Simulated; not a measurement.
**Structural relaxation of random alloy of the zinc-blende GaAs-AlAs line, x = 0.125 (64 atoms)**

Wanted: the relaxed structure of random alloy of the zinc-blende GaAs-AlAs line, x = 0.125 (64 atoms) and its electronic structure.

Main program and level: unnamed code; Kohn-Sham DFT, PBE, PAW (set soft_2), plane waves.

## (1) Set-up

The cell holds 64 atoms: 28 Ga, 32 As and 4 Al. Cell: a = 11.495 Å, b = 11.495 Å, c = 11.495 Å, α = 90.0°, β = 90.0°, γ = 90.0°. It derives from GaAs (zinc-blende GaAs-AlAs) and AlAs, repeated 2×2×2. Zinc-blende GaAs-AlAs: 64 atoms, 4 of 32 Ga sites given to Al at random, cell and internal coordinates interpolated linearly between the end members (Vegard's rule); not relaxed, displaced by a Gaussian of 0.02 Å. Lattice constants are starting values near those of PBE.

What the set-up can't give: The host structure and its lattice constant were typed by rule, without a check against the phase diagram. Only the Γ point is sampled in the main run, in a cell whose shortest periodic width is 11 Å.

## (2) Single point at the start

A single point comes first, to see the forces before anything moves.

Input file input.yaml:

```yaml
crystal:
  lattice:
    - [11.495, 0.0, 0.0]
    - [0.0, 11.495, 0.0]
    - [0.0, 0.0, 11.495]
  atoms:
    - { symbol: Ga, position: [0.00283, 0.99894, 0.99908] }
    - { symbol: As, position: [0.12313, 0.12651, 0.121] }
    - { symbol: Ga, position: [0.00304, 0.24868, 0.25056] }
    - { symbol: As, position: [0.12457, 0.37754, 0.37142] }
    - { symbol: Ga, position: [0.24944, 0.99933, 0.25197] }
    - { symbol: As, position: [0.37309, 0.1247, 0.37347] }
    - { symbol: Ga, position: [0.25007, 0.25101, 0.99809] }
    - { symbol: As, position: [0.37699, 0.37657, 0.12587] }
    - { symbol: Ga, position: [0.00157, 0.99881, 0.49979] }
    - { symbol: As, position: [0.12337, 0.12453, 0.62592] }
    - { symbol: Ga, position: [0.9988, 0.24931, 0.7488] }
    - { symbol: As, position: [0.12353, 0.37383, 0.87498] }
    - { symbol: Ga, position: [0.24806, 0.00041, 0.75289] }
    - { symbol: As, position: [0.37629, 0.12467, 0.87346] }
    - { symbol: Ga, position: [0.2487, 0.25294, 0.50009] }
    - { symbol: As, position: [0.37389, 0.37533, 0.62865] }
    - { symbol: Ga, position: [0.00021, 0.50107, 0.00052] }
    - { symbol: As, position: [0.12439, 0.62301, 0.12439] }
    - { symbol: Ga, position: [0.99964, 0.75102, 0.25146] }
    - { symbol: As, position: [0.12662, 0.8755, 0.37654] }
    - { symbol: Al, position: [0.24869, 0.50218, 0.25089] }
    - { symbol: As, position: [0.37448, 0.62585, 0.37487] }
    - { symbol: Ga, position: [0.25197, 0.75264, 0.0038] }
    - { symbol: As, position: [0.37257, 0.87249, 0.12412] }
    - { symbol: Ga, position: [0.00028, 0.50152, 0.50055] }
    - { symbol: As, position: [0.12148, 0.62447, 0.62644] }
    - { symbol: Ga, position: [0.0004, 0.75133, 0.74961] }
    - { symbol: As, position: [0.12465, 0.87532, 0.87571] }
    - { symbol: Al, position: [0.25035, 0.50021, 0.74883] }
    - { symbol: As, position: [0.37566, 0.62521, 0.87697] }
    - { symbol: Ga, position: [0.25209, 0.75032, 0.49935] }
    - { symbol: As, position: [0.37389, 0.87574, 0.62513] }
    - { symbol: Ga, position: [0.4994, 8.0e-05, 0.99892] }
    - { symbol: As, position: [0.62621, 0.12422, 0.12713] }
    - { symbol: Ga, position: [0.5007, 0.25103, 0.24809] }
    - { symbol: As, position: [0.62529, 0.37629, 0.37334] }
    - { symbol: Ga, position: [0.74954, 6.0e-05, 0.24761] }
    - { symbol: As, position: [0.87555, 0.12647, 0.3735] }
    - { symbol: Ga, position: [0.75061, 0.24772, 0.99993] }
    - { symbol: As, position: [0.87219, 0.37695, 0.12571] }
    - { symbol: Ga, position: [0.49996, 0.99865, 0.50222] }
    - { symbol: As, position: [0.62842, 0.12177, 0.62715] }
    - { symbol: Al, position: [0.50283, 0.25059, 0.74791] }
    - { symbol: As, position: [0.6265, 0.37469, 0.87395] }
    - { symbol: Ga, position: [0.74786, 0.00096, 0.75138] }
    - { symbol: As, position: [0.87392, 0.12591, 0.87301] }
    - { symbol: Al, position: [0.7514, 0.25008, 0.49968] }
    - { symbol: As, position: [0.87482, 0.37651, 0.62631] }
    - { symbol: Ga, position: [0.50092, 0.50024, 0.00014] }
    - { symbol: As, position: [0.62608, 0.6254, 0.12619] }
    - { symbol: Ga, position: [0.49946, 0.74576, 0.25181] }
    - { symbol: As, position: [0.62881, 0.87577, 0.37483] }
    - { symbol: Ga, position: [0.74976, 0.49979, 0.25003] }
    - { symbol: As, position: [0.87305, 0.6241, 0.37327] }
    - { symbol: Ga, position: [0.75043, 0.74948, 0.00086] }
    - { symbol: As, position: [0.8747, 0.87672, 0.12537] }
    - { symbol: Ga, position: [0.50381, 0.4967, 0.49887] }
    - { symbol: As, position: [0.62657, 0.6294, 0.62457] }
    - { symbol: Ga, position: [0.50008, 0.74961, 0.75232] }
    - { symbol: As, position: [0.6245, 0.87618, 0.87444] }
    - { symbol: Ga, position: [0.74779, 0.50055, 0.75088] }
    - { symbol: As, position: [0.87725, 0.62481, 0.87393] }
    - { symbol: Ga, position: [0.75098, 0.75042, 0.50049] }
    - { symbol: As, position: [0.87487, 0.87702, 0.62564] }
kpoints:
  mp_grid: { grid: [1, 1, 1] }
hamiltonian:
  xc: pbe
scf:
  occupations: { method: fermi_dirac, width: 0.025 }
output:
  forces: true
```

Run with:

```sh
> dft run input.yaml --threads 4 --pin off --max-ram 8192MiB --backend cpu --events-out ev --progress --plain --runs-dir out
```

Numbers of over 12 decimals in the logs are rounded to 6 here.

The log of the run:

```text
Engine: dft, x86_64-unknown-linux-gnu
Pseudopotentials: kind: paw
Pseudopotential: Ga, paw, valence charge 13, recommended cutoff 420 eV (normal), Ga.paw
Pseudopotential: As, paw, valence charge 15, recommended cutoff 420 eV (normal), As.paw
Pseudopotential: Al, paw, valence charge 3, recommended cutoff 420 eV (normal), Al.paw
[... 5 lines on functional and potentials left out ...]
Crystal: 64 atoms, lattice volume = 1518.892 Å³
Basis set: ecut = 420 eV, 29423 PW (Γ), exchange–correlation on 160×160×160 points (8 copies of the dense FFT grid, shifted against one another)
Bands: 492, of which v1, the nominal top of the filled ones, is band 428 counted from 1 (427 counted from 0)
Symmetry: 1 space group operations
Space group: P1 (ITA 1), of the structure as read, at distance tolerance 1.1e-4 Å
k-points: 1
[... 7 lines on functional and potentials left out ...]
Initial density: superposition of atomic densities (neutral atoms: chi_scale 0, normalization atom), corrected by the library's trained network
Initial wavefunctions: pseudopotential atomic-orbital guess
Functional: x = pbe(κ = 0.804, μ = 0.219515), c = pbe(β = 0.066725)
SCF iter   1: F=—  HF=-263488.277186 eV  |F-HF|=—  |Δ(HF+E_count)|=         —  Δρ=1.83e-3  dr2=3.20e-2  ethr=1.77e-3  ⟨swp⟩=6.0  Hψ=1767  notcnv=0  defer=5
preconditioner: auto → Resta (q_TF=auto, 2.480 Å⁻¹)  ε∞=3.7  [insulator: Δε(μ)=0.294 eV  Ē_g=13.385 eV  σ=0.025 eV  W_gap=0.99  n_scr=388 (ndim 8)  ℏωp=22.1 eV  f_vac=0.089  D(μ)=0.53/eV (n_scr^D=0)  ε∞_Penn≈3.7]
SCF iter   2: F=—  HF=-263488.245537 eV  |F-HF|=—  |Δ(HF+E_count)|=   3.16e-2  Δρ=7.79e-4  dr2=7.49e-3  ethr=3.74e-6  ⟨swp⟩=2.0  Hψ=999  notcnv=0  defer=48
SCF iter   3: F=—  HF=-263488.246199 eV  |F-HF|=—  |Δ(HF+E_count)|=   6.62e-4  Δρ=4.64e-4  dr2=1.80e-3  ethr=8.76e-7  ⟨swp⟩=2.0  Hψ=867  notcnv=0  defer=48
SCF iter   4: F=—  HF=-263488.245294 eV  |F-HF|=—  |Δ(HF+E_count)|=   9.06e-4  Δρ=1.26e-4  dr2=2.13e-4  ethr=2.10e-7  ⟨swp⟩=2.0  Hψ=707  notcnv=0  defer=48
SCF iter   5: F=—  HF=-263488.245326 eV  |F-HF|=—  |Δ(HF+E_count)|=   3.30e-5  Δρ=3.65e-5  dr2=2.76e-5  ethr=2.48e-8  ⟨swp⟩=2.0  Hψ=867  notcnv=0  defer=48
SCF iter   6: F=—  HF=-263488.245641 eV  |F-HF|=—  |Δ(HF+E_count)|=   3.14e-4  Δρ=2.92e-5  dr2=8.11e-6  ethr=3.22e-9  ⟨swp⟩=2.0  Hψ=867  notcnv=0  defer=48
SCF iter   7: F=—  HF=-263488.245644 eV  |F-HF|=—  |Δ(HF+E_count)|=   3.28e-6  Δρ=4.86e-6  dr2=4.55e-7  ethr=9.47e-10  ⟨swp⟩=2.0  Hψ=868  notcnv=0  defer=48
SCF iter   8: F=—  HF=-263488.245645 eV  |F-HF|=—  |Δ(HF+E_count)|=   1.01e-6  Δρ=3.11e-6  dr2=1.19e-7  ethr=1.17e-11  ⟨swp⟩=4.0  Hψ=1780  notcnv=0
SCF iter   9: F=-263488.245645 eV  HF=-263488.245645 eV  |F-HF|=4.07e-9  |Δ(HF+E_count)|=   6.97e-8  Δρ=1.12e-6  dr2=1.19e-8  ethr=1.17e-11  ⟨swp⟩=4.0  Hψ=1779  notcnv=0
SCF 1 converged in 9 iterations: F = -263488.245645 eV  dr2 = 1.19e-8
  greatest PAW one-centre occupation: 0.999 electrons in one spin orbital (limit 2), on the As atom at site 1 (counted from 0), in its partial waves of l = 2
SCF converged after 9 iterations
Free energy (F): -263488.245645 eV
Harris-Foulkes:  -263488.245645 eV  (|F-HF|=4.07e-9)
Internal energy: -263488.243052 eV  (E = F + TS)
E sigma→0 (E₀):  -263488.244348 eV
Entropy (-TS):   -0.002594 eV (-0.041 meV/atom)
Fermi energy:    7.552247 eV
--- Per-component energies (eV) ---
  E_band       = -10273.473073
  E_kinetic    = 6625.073037
  E_local      = -123204.633187  (includes V_loc(G=0)·N_el)
  E_nonlocal   = -9505.036114
  E_hartree    = 62117.366125
  E_xc         = -4608.232932
  E_vxc        = -4251.211651  (∫ρ·V_xc dr)
  E_paw        = -116323.250118  (= ΣΔE_a)
  E_vpaw       = -4172.371494  (= ΣTr[D̂ρ^β])
  E_aug_tail   = -0.002981  (compensation charges beyond the density's cutoff)
  E_ewald      = -78589.526882
  E_smearing   = -0.002594  (= −TS)
  E_closure    = -0.000000  (closes the sum)
  Σ components = -263488.245645   (vs F -263488.245645, Δ=0.00e0)
--- Forces (eV/Å), atoms counted from 1 ---
  atom   1  Ga    -0.46765018     0.16969257    -0.05276713
  atom   2  As     0.40496329    -0.15806820     0.36443138
  atom   3  Ga    -0.38126254     0.19814751    -0.26606840
  atom   4  As     0.07726143    -0.07064072     0.39567589
  atom   5  Ga    -0.12104108     0.11702679    -0.43548038
  atom   6  As     0.28528517     0.18011903     0.26752098
  atom   7  Ga     0.16872265     0.00248028     0.07905184
  atom   8  As    -0.32808153     0.00515628    -0.07107362
  atom   9  Ga    -0.22639215     0.19222518    -0.00751082
  atom  10  As     0.19842065     0.09886356    -0.11935040
  atom  11  Ga    -0.00842288     0.10168830     0.05630268
  atom  12  As     0.13645156     0.20726785    -0.15322486
  atom  13  Ga     0.11438688     0.01643277    -0.22769478
  atom  14  As     0.02271852     0.23814023     0.01436257
[...]
atom  63  Ga     0.18705067     0.11967224    -0.10211128
  atom  64  As     0.00255330    -0.10082790     0.02903021
  max |Σ_I F_I| component: 1.19e-6 eV/Å
```

It took 74 s on 4 threads of Intel Xeon at 2.50GHz (Skylake/Cascade Lake), shared host; peak memory 2.2 GiB; 2.1 min of CPU time.

In the SCF lines HF is the Harris–Foulkes energy and dr2 the Hartree energy of the density residual, in eV; the loop may stop once dr2 is under the threshold and the program's other checks hold. Hψ counts applications of the Hamiltonian.

Numbers from this run:

```
free energy            : -263488.2456 eV
free energy per atom   : -4117.0038 eV/atom
SCF cycles             : 9
r.m.s. force component : 0.2144 eV/Å
longest force          : 0.829 eV/Å
Fermi energy           : 7.552 eV
```

The r.m.s. force component of 0.21 eV/Å sets the starting point.

Length of the force by element:

```csv
element,coordination,atoms,mean length of the force (eV/Å),spread,least,most
Al,all,4,0.267,0.129,0.0813,0.431
As,all,32,0.372,0.159,0.105,0.829
Ga,all,28,0.305,0.151,0.117,0.711
```

## (3) Cell and atoms relaxed

The cell is relaxed with the atoms, since the starting lattice needn't suit this functional.

Edit input.yaml of step 2 so:

```diff
@@ -15 +15,5 @@
   forces: true
+relax:
+  f_tol: 0.04
+  max_steps: 150
+  cell: {}
```

The log of the run:

```text
[...]
Crystal: 64 atoms, lattice volume = 1518.892 Å³
Basis set: ecut = 420 eV, 29423 PW (Γ), exchange–correlation on 160×160×160 points (8 copies of the dense FFT grid, shifted against one another)
Bands: 514, of which v1, the nominal top of the filled ones, is band 428 counted from 1 (427 counted from 0)
Symmetry: 1 space group operations
[...]
k-points: 1
[...]
SCF iter   1: F=—  HF=-263488.276590 eV  |F-HF|=—  |Δ(HF+E_count)|=         —  Δρ=1.82e-3  dr2=3.19e-2  ethr=1.77e-3  ⟨swp⟩=6.0  Hψ=1844  notcnv=0
[...]
SCF iter   9: F=-263488.245645 eV  HF=-263488.245645 eV  |F-HF|=6.46e-9  |Δ(HF+E_count)|=   8.06e-8  Δρ=1.07e-6  dr2=1.07e-8  ethr=1.17e-11  ⟨swp⟩=4.0  Hψ=1783  notcnv=0
SCF 1 converged in 9 iterations: F = -263488.245645 eV  dr2 = 1.07e-8
[...]
relax step   1: F+E_penalty+E_count = -263488.24564518 eV  Δ(F+E_penalty+E_count) = +0.000e0 eV  max|allowed force component| = 5.561e-1 eV/Å  Δτ_max = 0.0000 Å  P = +0.012 GPa  Ω = 1518.892 Å³  (9 SCF iters, dr2 threshold 1.00e-7 eV, accepted)
[...]
relax step   2: F+E_penalty+E_count = -263488.53659676 eV  Δ(F+E_penalty+E_count) = -2.910e-1 eV  max|allowed force component| = 1.431e-1 eV/Å  Δτ_max = 0.0811 Å  P = +0.087 GPa  Ω = 1515.709 Å³  energy of the carried Pulay correction = +7.376e-4 eV  (6 SCF iters, dr2 threshold 6.40e-6 eV, accepted)
[...]
relax step   3: F+E_penalty+E_count = -263488.56141910 eV  Δ(F+E_penalty+E_count) = -2.482e-2 eV  max|allowed force component| = 5.909e-3 eV/Å  Δτ_max = 0.0362 Å  P = +0.034 GPa  Ω = 1516.899 Å³  energy of the carried Pulay correction = +4.617e-4 eV  (6 SCF iters, dr2 threshold 1.28e-6 eV, accepted)
[...]
relax step   4: F+E_penalty+E_count = -263488.56141937 eV  Δ(F+E_penalty+E_count) = -2.723e-7 eV  max|allowed force component| = 5.893e-3 eV/Å  Δτ_max = 0.0000 Å  P = +0.033 GPa  Ω = 1516.899 Å³  stress off target by 4.72e-2 GPa  SCF on the basis re-selected at this cell (its energy is not comparable with the rows above)  (5 SCF iters)
basis re-selected at this cell: Δ(F+E_penalty+E_count) = -2.723e-7 eV, ΔP = -0.001 GPa vs the last step (what re-selecting the basis moved, of the pressure what is left beyond the Pulay correction that the steps carried, after the strain that the cell walked since its last selection, [...]
SCF converged after 5 iterations
Free energy (F): -263488.561419 eV
[...]
Internal energy: -263488.559691 eV  (E = F + TS)
E sigma→0 (E₀):  -263488.560555 eV
Entropy (-TS):   -0.001729 eV (-0.027 meV/atom)
Fermi energy:    7.565742 eV
[...]
--- Forces (eV/Å), atoms counted from 1 ---
  atom   1  Ga     0.00224760    -0.00013218     0.00141883
  atom   2  As    -0.00103219    -0.00016018    -0.00096434
  atom   3  Ga    -0.00201066    -0.00002614     0.00120545
  atom   4  As    -0.00082157     0.00039959    -0.00258707
  atom   5  Ga    -0.00174914     0.00311021    -0.00354581
  atom   6  As    -0.00013603    -0.00103303     0.00205599
  atom   7  Ga     0.00400106    -0.00086554    -0.00271182
  atom   8  As     0.00104896    -0.00079468     0.00079468
  atom   9  Ga    -0.00343223     0.00149155    -0.00364635
  atom  10  As     0.00204449    -0.00133717     0.00118781
  atom  11  Ga     0.00119726     0.00486513    -0.00168782
  atom  12  As    -0.00190385    -0.00183462     0.00258573
  atom  13  Ga     0.00589260     0.00051990     0.00239218
  atom  14  As    -0.00183886    -0.00407295    -0.00131405
[...]
atom  63  Ga    -0.00238443     0.00152162    -0.00226600
  atom  64  As     0.00142641     0.00098078    -0.00016012
  max |Σ_I F_I| component: 2.74e-6 eV/Å
--- Stress (GPa, compression-positive) ---
        0.033303       0.003534       0.001304
        0.003534       0.046239       0.001201
        0.001304       0.001201       0.019671
  P = ⅓ Tr σ = 0.0331 GPa (0.331 kbar)
--- Relaxed structure (3 steps of the walk, 3 accepted, 1 SCFs on fresh bases) ---
  F+E_penalty+E_count = -263488.56141937 eV   max|allowed force component| = 5.893e-3 eV/Å   (the final SCF, on the basis selected at the relaxed cell)
  cell:  # Å, volume = 1516.8991 Å³
    - [11.490278, -8.982374831296122e-5, 0.000228857]
    - [-8.982374831296122e-5, 11.487316, -0.000149221]
    - [0.000228857, -0.000149221, 11.492317]
  atoms:
    - { symbol: Ga, position: [0.000180639, 1.000220, 1.000119] }
    - { symbol: As, position: [0.125312, 0.125366, 0.125077] }
    - { symbol: Ga, position: [0.000293549, 0.250152, 0.250209] }
    - { symbol: As, position: [0.125528, 0.375592, 0.374771] }
[...]
- { symbol: As, position: [0.875128, 0.875293, 0.625297] }
```

Wall time 4.1 min (4 threads); peak memory 2.3 GiB.

The steps of the relaxation:

```csv
step,energy less that of the first step (eV),largest force component (eV/Å),pressure (GPa),volume (Å³)
1,0.0000,0.5561,0.01,1518.89
2,-0.2910,0.1431,0.09,1515.71
3,-0.3158,0.0059,0.03,1516.90
4*,-0.3158,0.0059,0.03,1516.90
```

Relaxation steps marked * repeat the geometry before them on a plane-wave basis chosen anew for their cell, so energy and pressure can jump there.

```
     cell as run  before   after  change
           a (Å)  11.495  11.490  -0.0 %
           b (Å)  11.495  11.487  -0.1 %
           c (Å)  11.495  11.492  -0.0 %
volume (Å³/atom)   23.73   23.70  -0.1 %
```

The atoms that moved most (Å, as changes of fractional coordinates times the final cell):

| atom | dx | dy | dz | length |
| --- | --- | --- | --- | --- |
| As42 | -0.038 | 0.049 | -0.024 | 0.066 |
| Ga57 | -0.042 | 0.038 | 0.014 | 0.058 |
| As2 | 0.025 | -0.013 | 0.047 | 0.055 |
| Ga23 | -0.020 | -0.027 | -0.042 | 0.054 |
| Ga51 | 0.007 | 0.048 | -0.019 | 0.052 |
| As58 | -0.016 | -0.049 | 0.006 | 0.052 |
| As26 | 0.047 | 0.005 | -0.012 | 0.049 |
| As4 | 0.011 | -0.022 | 0.038 | 0.046 |

The relaxation changed the energy by -4.93 meV/atom, and atoms moved by 0.031 Å r.m.s., 0.066 Å at most.

## (4) Local order after relaxation

Bonds before and after, by the cutoffs listed below:

```csv
pair,bonds before,bonds after,mean before (Å),mean after (Å),spread before (Å),spread after (Å)
As-Ga,112,112,2.489,2.489,0.027,0.001
As-Al,16,16,2.490,2.481,0.022,0.001
```

Density 4.88 g/cm³, 23.70 Å³ an atom.

Pair distribution functions g(r), in bins of 0.2 Å:

```
r (Å)  total  As-As  As-Ga  As-Al  Ga-Ga  Ga-Al  Al-Al
 2.40   6.15   0.00  12.30  12.30   0.00   0.00   0.00
 2.60   0.00   0.00   0.00   0.00   0.00   0.00   0.00
 2.80   0.00   0.00   0.00   0.00   0.00   0.00   0.00
 3.00   0.00   0.00   0.00   0.00   0.00   0.00   0.00
 3.20   0.00   0.00   0.00   0.00   0.00   0.00   0.00
 3.40   0.00   0.00   0.00   0.00   0.00   0.00   0.00
 3.60   0.00   0.00   0.00   0.00   0.00   0.00   0.00
 3.80   0.00   0.00   0.00   0.00   0.00   0.00   0.00
 4.00   6.80  13.65   0.00   0.00  13.55  14.30   9.10
 4.20   0.00   0.00   0.00   0.00   0.00   0.00   0.00
 4.40   0.00   0.00   0.00   0.00   0.00   0.00   0.00
 4.60   0.00   0.00   0.00   0.00   0.00   0.00   0.00
 4.80   4.96   0.00   9.95   9.95   0.00   0.00   0.00
 5.00   0.00   0.00   0.00   0.00   0.00   0.00   0.00
 5.20   0.00   0.00   0.00   0.00   0.00   0.00   0.00
 5.40   0.00   0.00   0.00   0.00   0.00   0.00   0.00
 5.60   0.00   0.00   0.00   0.00   0.00   0.00   0.00
 5.80   1.73   3.44   0.00   0.00   3.48   3.29   4.61
 6.00   0.00   0.00   0.00   0.00   0.00   0.00   0.00
 6.20   2.88   0.00   5.75   5.75   0.00   0.00   0.00
 6.40   0.00   0.00   0.00   0.00   0.00   0.00   0.00
 6.60   0.00   0.00   0.00   0.00   0.00   0.00   0.00
 6.80   0.00   0.00   0.00   0.00   0.00   0.00   0.00
 7.00   4.58   9.15   0.00   0.00   9.15   9.15   9.15
 7.20   0.00   0.00   0.00   0.00   0.00   0.00   0.00
 7.40   2.70   0.00   5.40   5.40   0.00   0.00   0.00
 7.60   0.00   0.00   0.00   0.00   0.00   0.00   0.00
 7.80   0.00   0.00   0.00   0.00   0.00   0.00   0.00
```

Bonds by pair of elements; cutoffs follow the first minimum of g(r), held within bounds set by covalent radii, and pairs that aren't listed don't count as bonded:

```
pair A-B  cutoff (Å)  bonds  mean length (Å)  spread (Å)  shortest (Å)  B about A  A about B
   As-Ga        2.88    112             2.49       0.001          2.49        3.5          4
   As-Al        2.88     16             2.48       0.001          2.48        0.5          4
```

How many atoms have how many bonded neighbours:

| element | mean | 4 |
| --- | --- | --- |
| Al | 4 | 4 |
| As | 4 | 32 |
| Ga | 4 | 28 |

Bond angles, per cent of each kind in bins of 5°:

| angle (°) | As-Ga-As | Ga-As-Ga | Al-As-Ga | As-Al-As |
| --- | --- | --- | --- | --- |
| 105–110 | 100.0 | 100.0 | 100.0 | 100.0 |

Bond angles (no mean is given where the spread exceeds 20°):

```csv
angle,count,mean (°),spread (°)
As-Ga-As,168,110,0.1
Ga-As-Ga,146,109,0.1
Al-As-Ga,44,110,0.1
As-Al-As,24,110,0.1
Al-As-Al,2,110,0
```

Rings of the network by King's shortest-path rule, up to 12 atoms, one path for each pair of neighbours; H, halogens, alkali and alkaline-earth atoms are left out, and the last column divides by all other atoms, bonded or not:

```
ring size (atoms)  rings  per network atom
                6    128                 2
```

Counting bonds as in the table, all Al atoms have 4, all As atoms have 4 and all Ga atoms have 4 bonded neighbours. The As-Ga-As angle averages 110° with a spread of 0.1°. All rings counted have 6 atoms.

(Part 1 of 3 ends here.)

[Logs are printed without paths, hosts, clocks, repeated set-up lines and the standing remarks that a program may print on its own settings, such as how far it seeks lower states.]

[Hosts, paths, dates, database ids (printed as entryN), source tags and the programs' standing remarks are cut or masked in the printed files.]
